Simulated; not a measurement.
# How much does Si in Al(100), 2x2 scatter?

Aim: the resistance that Si in Al(100), 2x2 adds to the host.

Calculated with an electronic-structure code; plane-wave DFT, PBE, PAW files; ballistic transport by layer matching (Landauer), zero bias; PAW set soft_1, in the first sound run; inputs show where later runs differ.

This is a report of a sequence of runs, with most program output left out.

## (1) Set-up

The cell holds 48 atoms: 47 Al and 1 Si. Cell: a = 5.725 Å, b = 5.725 Å, c = 24.288 Å, α = 90.0°, β = 90.0°, γ = 90.0°. It derives from Al. Regions: lead, 24 atoms (24 Al); scattering region, 24 atoms (23 Al and 1 Si). The structure is stacked along c, and the current runs across the ab planes.

## (2) Transmission at ideal sites

The defect sits in one plane of the supercell, all atoms on ideal sites; the layers about the cell's end are the lead. The mesh across the current, 10×10, is finer than the density's, because channels open and close sharply across the zone. Energies from -0.1 to 0.1 eV in steps of 0.05 eV are too few for the program's thermal sum, so it prints no conductance; for a metal the transmission near the Fermi level serves, at a fraction of the cost.

File input.yaml:

```yaml
crystal:
  lattice:
    - [5.7246940741, 0.0, 0.0]
    - [0.0, 5.7246940741, 0.0]
    - [0.0, 0.0, 24.28782]
  atoms:
    - { symbol: Al, position: [0.0, 0.0, 0.0416666667] }
    - { symbol: Al, position: [0.0, 0.5, 0.0416666667] }
    - { symbol: Al, position: [0.5, 0.0, 0.0416666667] }
    - { symbol: Al, position: [0.5, 0.5, 0.0416666667] }
    - { symbol: Al, position: [0.25, 0.25, 0.125] }
    - { symbol: Al, position: [0.25, 0.75, 0.125] }
    - { symbol: Al, position: [0.75, 0.25, 0.125] }
    - { symbol: Al, position: [0.75, 0.75, 0.125] }
[... 36 atom lines left out ...]
    - { symbol: Al, position: [0.25, 0.25, 0.9583333333] }
    - { symbol: Al, position: [0.25, 0.75, 0.9583333333] }
    - { symbol: Al, position: [0.75, 0.25, 0.9583333333] }
    - { symbol: Al, position: [0.75, 0.75, 0.9583333333] }
kpoints:
  mp_grid: { grid: [4, 4, 1] }
hamiltonian:
  xc: pbe
  pseudopotentials: { kind: paw, paw: { folder: soft_1 } }
scf:
  occupations: { method: fermi_dirac, width: 0.1 }
output:
  transmission: { leads: [[0, 4]], kmesh: [10, 10], e_range: [-0.1, 0.1], de: 0.05 }
  write_potential: true
  write_density: true
  volumetric_format: npy
  elf: true
```

Started as:

```bash
> dft run input.yaml --threads 4 --pin off --max-ram 15360MiB --backend cpu --events-out ev --progress --plain --runs-dir out
```

It took 4.7 min on 4 threads of Arm Neoverse V1, shared host; peak memory 2.4 GiB; 18 min of CPU time.

This run has no spin polarisation although its electron count is odd.

Numbers from this step:

```
free energy                                    : -25898.2519 eV
energy at zero smearing                        : -25897.8996 eV
Fermi energy                                   : 7.796 eV
cell area                                      : 32.77 Å²
transmission per spin nearest the Fermi level  : 5.751
open channels per spin nearest the Fermi level : 6.13
step of the lead's potential                   : 13.4 meV
```

Per spin. Transmission, zone mean against energy, zero at the Fermi level:

```
energy (eV)  transmission, zone mean
    -0.1000                     5.76
    -0.0500                     5.83
     0.0000                     5.75
     0.0500                     5.79
     0.1000                     5.92
```

Per spin. The open channels, zone mean, lead by energy, zero at the Fermi level:

```csv
energy (eV),"open channels, zone mean, lead"
-0.1000,6.13
-0.0500,6.21
0.0000,6.13
0.0500,6.29
0.1000,6.37
```

Transmission over k1 and k2. At 0.0000 eV from the Fermi level.

Ten even steps from '0' (3.48) to '9' (8.87):
```
0004434400
3045343540
7457272754
7432929234
7347292743
7432929234
7457272754
3045343540
0004434400
0037777730
```
Columns: k1 (b1) from -0.5 to 0.4; rows upwards: k2 (b2) from -0.5 to 0.4.

Open channels over k1 and k2. At 0.0000 eV from the Fermi level.

Values, 10 rows by 10 columns:
```
4.00 4.00 4.00 6.00 6.00 6.00 6.00 6.00 4.00 4.00
6.00 4.00 6.00 7.00 6.00 6.00 6.00 7.00 6.00 4.00
8.00 6.00 7.00 8.00 5.00 8.00 5.00 8.00 7.00 6.00
8.00 6.00 6.00 5.00 9.00 5.00 9.00 5.00 6.00 6.00
8.00 6.00 6.00 8.00 5.00 9.00 5.00 8.00 6.00 6.00
8.00 6.00 6.00 5.00 9.00 5.00 9.00 5.00 6.00 6.00
8.00 6.00 7.00 8.00 5.00 8.00 5.00 8.00 7.00 6.00
6.00 4.00 6.00 7.00 6.00 6.00 6.00 7.00 6.00 4.00
4.00 4.00 4.00 6.00 6.00 6.00 6.00 6.00 4.00 4.00
4.00 4.00 6.00 8.00 8.00 8.00 8.00 8.00 6.00 4.00
```
Columns: k1 (b1) from -0.5 to 0.4; rows upwards: k2 (b2) from -0.5 to 0.4.

ELF in the ca plane at fractional y = 0.000, with atoms of Al and Si within 0.2 Å of it. It is the smooth field of the valence electrons, not physical close to the nuclei.

Ten even steps from '0' (0.06) to '9' (0.72), each cell a mean:
```
63001663235630015642258867797322564000564234
87436875456774368754458998997445677536875456
88888877777888888777667899986667788888877777
88888888888888888888776777766788888888888888
88888877777888888777777777777777788888877777
87436875456774368755567743577555677435875456
63011663235630115642357401166423464010564234
62140553224621404632256305056422463050463224
75113764345751037643457510377534576202765335
88768876667887688766667766777666788767876666
88888877777888888888776777767778888888877777
88888877777888888887766788876778888888877777
88768876667887688765557999986556788768876666
75103764345751037643358977897433576102764335
62140553224621404632248868687312462050453224
```
Columns run along c (16.0 Å, from fractional 0.17 to 0.83 of the cell), rows up along a (5.7 Å). Atoms in or near the plane, at fractional coordinates: Al at (0.21, 0.00), Al at (0.21, 0.50), Al at (0.38, 0.00), Al at (0.38, 0.50), Si at (0.54, 0.00), Al at (0.54, 0.50), Al at (0.71, 0.00), Al at (0.71, 0.50).

Valence density in the ca plane at fractional y = 0.000, with atoms of Al and Si within 0.2 Å of it. It is the smooth field of the valence electrons, not physical close to the nuclei.

Ten even steps from '0' (0.06 e/Å³) to '9' (0.36 e/Å³), each cell a mean:
```
43102432223431024321237964795212343101432222
44334443333443344432236999985323344334443333
44554444444445544444344678754334444454444444
44444444444444444444444455544444444444444444
44554444444445444444434444444344444444444444
44334443233443344433334433444333344334443333
43102432223431024322234310244222343101432222
42001432123430013321234300143212243001332122
44213432223442134422234421344322344213443223
45444443333454444433334444444333344444443333
44444444444444444444444445444444444444444444
44444444444444444444444566544444444444444444
45444443333454444433345799974333344444443333
44213432223442134422236987995322344213442223
42001432123420013321237943695211243001332112
```
Columns run along c (16.0 Å, from fractional 0.17 to 0.83 of the cell), rows up along a (5.7 Å). Atoms in or near the plane, at fractional coordinates: Al at (0.21, 0.00), Al at (0.21, 0.50), Al at (0.38, 0.00), Al at (0.38, 0.50), Si at (0.54, 0.00), Al at (0.54, 0.50), Al at (0.71, 0.00), Al at (0.71, 0.50).

Electrostatic potential energy in the ca plane at fractional y = 0.000, with atoms of Al and Si within 0.2 Å of it. With pseudopotentials it is smooth inside the atoms' cores, unlike the true potential.

Ten even steps from '0' (-10 eV) to '9' (11 eV), each cell a mean:
```
51683279998506832799985000027999851683179998
73111589998730115899987300158999873111588998
87556888888875568888888765688888887656888888
98878898888988788988889887899888898878898888
87556888888875568888888755688888887556888888
72111589998731115899987311158999873111589998
51683279998506832799985168327999851584179998
41894179998418941799985189516999851795169998
61341389998613413799986124137999861241379998
85224788888852247888888522368888885323688888
88777898888987778988888877788888898777898888
88777898888987778988889877889888888777898888
85224788888852247888888622478888885323688888
61341389998612413799986100037999861241379998
41894179998419941799985004017999851896169998
```
Columns run along c (16.0 Å, from fractional 0.17 to 0.83 of the cell; values clipped at the 3rd and 97th percentile), rows up along a (5.7 Å). Atoms in or near the plane, at fractional coordinates: Al at (0.21, 0.00), Al at (0.21, 0.50), Al at (0.38, 0.00), Al at (0.38, 0.50), Si at (0.54, 0.00), Al at (0.54, 0.50), Al at (0.71, 0.00), Al at (0.71, 0.50).

Over the solved energies the transmission per spin lies between 5.75 and 5.92, out of 6.23 channels of the lead on average (up to 6.37).

## (3) Resistance at ideal sites

This step: plane-wave DFT, PBE, PAW files; ballistic transport by layer matching (Landauer), zero bias; area resistance of the defect plane and resistivity an atomic per cent; PAW set soft_1.

This step gave:

| Quantity | Value |
| --- | --- |
| area resistance | 0.04942 fΩ m² |
| T over the leads' mean channel count | 0.9324 |
| resistivity per at.% scaled from this dense plane, with the factor 3/4 for isotropic scattering | 0.7324 µΩ cm |

Averaged over the energies near the Fermi level, 93.2 % of the channels pass, which makes 0.0494 fΩ m².

By hand, with T and the leads' channels N averaged over the energies near the Fermi level: RA = A (h/2e²)(1/T − 1/N) = 32.77×10⁻²⁰ m² × 12 906 Ω × (1/5.790 − 1/6.21) = 0.0494 fΩ m². Per atomic per cent: RA × A / V_atom × 0.01 × 3/4 = 0.732 µΩ cm, with the host's V_atom = 16.58 Å³.

## (4) Relaxing the neighbours

The neighbours of the defect are let go while the lead's layers stay on their sites, since a lead must repeat to 0.01 Å.

This step: plane-wave DFT, PBE, PAW files; relaxation with the lead's layers held; PAW set soft_1.

Changes to input.yaml since step 2:

```diff
@@ -61,7 +61,6 @@
   occupations: { method: fermi_dirac, width: 0.1 }
-output:
-  transmission: { leads: [[0, 4]], kmesh: [10, 10], e_range: [-0.1, 0.1], de: 0.05 }
-  write_potential: true
-  write_density: true
-  volumetric_format: npy
-  elf: true
+relax:
+  f_tol: 0.03
+  max_steps: 40
+  constraints:
+    - { sites: [0, 1, 2, 3, 4, 5, 6, 7, 8, 9, 10, 11, 36, 37, 38, 39, 40, 41, 42, 43, 44, 45, 46, 47] }
```

It took 20 s on 4 threads; peak memory 1.9 GiB; 79 s of CPU time.

The steps of the relaxation:

```csv
step,energy less that of the first step (eV),largest force component (eV/Å)
1,0.0000,0.0593
2,-0.0077,0.0151
```

The atoms that moved most (Å):

```csv
atom,dx,dy,dz,length
Al21,-0.011,-0.011,0.012,0.019
Al22,-0.011,0.011,0.012,0.019
Al23,0.011,-0.011,0.012,0.019
Al24,0.011,0.011,0.012,0.019
Al29,-0.010,-0.010,-0.011,0.018
Al30,-0.010,0.010,-0.011,0.018
Al31,0.010,-0.010,-0.011,0.018
Al32,0.010,0.010,-0.011,0.018
```

This step gave:

* free energy: -25898.2577 eV
* energy at zero smearing: -25897.9057 eV

The largest force component on a free atom ends at 0.015 eV/Å, under the tolerance of 0.03, after 2 steps.

## (5) Transmission after relaxation, relaxed yes

The transmission is solved again on the relaxed atoms.

This step: plane-wave DFT, PBE, PAW files; ballistic transport by layer matching (Landauer), zero bias; PAW set soft_1.

File input.yaml:

```yaml
crystal:
  lattice:
    - [5.7246940741, 0.0, 0.0]
    - [0.0, 5.7246940741, 0.0]
    - [0.0, 0.0, 24.28782]
  atoms:
    - { symbol: Al, position: [0.0, 0.0, 0.0416666667] }
    - { symbol: Al, position: [0.0, 0.5, 0.0416666667] }
    - { symbol: Al, position: [0.5, 0.0, 0.0416666667] }
    - { symbol: Al, position: [0.5, 0.5, 0.0416666667] }
    - { symbol: Al, position: [0.25, 0.25, 0.125] }
    - { symbol: Al, position: [0.25, 0.75, 0.125] }
    - { symbol: Al, position: [0.75, 0.25, 0.125] }
    - { symbol: Al, position: [0.75, 0.75, 0.125] }
[... 36 atom lines left out ...]
    - { symbol: Al, position: [0.25, 0.25, 0.9583333333] }
    - { symbol: Al, position: [0.25, 0.75, 0.9583333333] }
    - { symbol: Al, position: [0.75, 0.25, 0.9583333333] }
    - { symbol: Al, position: [0.75, 0.75, 0.9583333333] }
kpoints:
  mp_grid: { grid: [4, 4, 1] }
hamiltonian:
  xc: pbe
  pseudopotentials: { kind: paw, paw: { folder: soft_1 } }
scf:
  occupations: { method: fermi_dirac, width: 0.1 }
output:
  transmission: { leads: [[0, 4]], kmesh: [8, 8], e_range: [-0.05, 0.05], de: 0.05 }
  write_potential: true
  write_density: true
  volumetric_format: npy
```

Elapsed: 3.7 min, on 4 threads; peak memory 1.9 GiB.

This step gave:

| Quantity | Value |
| --- | --- |
| free energy | -25898.2596 eV |
| energy at zero smearing | -25897.9076 eV |
| transmission per spin nearest the Fermi level | 6.002 |
| open channels per spin nearest the Fermi level | 6.266 |
| step of the lead's potential | 14.8 meV |

Per spin. Transmission, zone mean against energy, zero at the Fermi level:

```csv
energy (eV),"transmission, zone mean"
-0.0500,5.98
0.0000,6.00
0.0500,5.97
```

Transmission over k1 and k2. At 0.0000 eV from the Fermi level.

Ten even steps from '0' (3.36) to '9' (8.88):
```
03244423
72424242
74279724
74499944
74279724
72424242
03244423
00777770
```
Columns: k1 (b1) from -0.5 to 0.375; rows upwards: k2 (b2) from -0.5 to 0.375.

Over the solved energies the transmission per spin lies between 5.97 and 6.00, out of 6.27 channels of the lead on average (up to 6.27).

## (6) Resistance after relaxation

This step: plane-wave DFT, PBE, PAW files; ballistic transport by layer matching (Landauer), zero bias; area resistance of the defect plane and resistivity an atomic per cent; PAW set soft_1.

Numbers from this step:

| Quantity | Value |
| --- | --- |
| area resistance | 0.03177 fΩ m² |
| T over the leads' mean channel count | 0.9550 |
| resistivity per at.% scaled from this dense plane, with the factor 3/4 for isotropic scattering | 0.4710 µΩ cm |

Averaged over the energies near the Fermi level, 95.5 % of the channels pass, which makes 0.0318 fΩ m², against 0.0494 on ideal sites.

## (7) Summary of results

| Quantity | Value |
| --- | --- |
| share of channels that pass, rigid | 0.932 |
| area resistance, rigid | 0.0494 fΩ m² |
| resistivity per at.% from the area resistance, times 3/4, rigid | 0.732 µΩ cm |
| share of channels that pass, relaxed | 0.955 |
| area resistance, relaxed | 0.0318 fΩ m² |
| resistivity per at.% from the area resistance, times 3/4, relaxed | 0.471 µΩ cm |

**Reading.** The plane of defects adds 0.032 fΩ m². Scaled to one atomic per cent that is 0.63 µΩ cm as it stands and 0.47 with the factor 3/4 for isotropic scattering on a spherical Fermi surface. These are rough estimates of the dilute value, not bounds. One Si in each 2x2 cell reflects 4.5 % of the lead's channels. The relaxed cell differs by -36 % in resistance; between the two runs the lead's own channel count goes from 6.21 to 6.27, so sampling may have a part in it. The defects form a dense periodic sheet that scatters coherently, unlike a dilute random alloy. T and N are means over the solved energies nearest the Fermi level.

[Logs are printed without paths, hosts, clocks, repeated set-up lines and the standing remarks that a program may print on its own settings, such as how far it seeks lower states.]

[Hosts, paths, dates, database ids (printed as entryN), source tags and the programs' standing remarks are cut or masked in the printed files.]
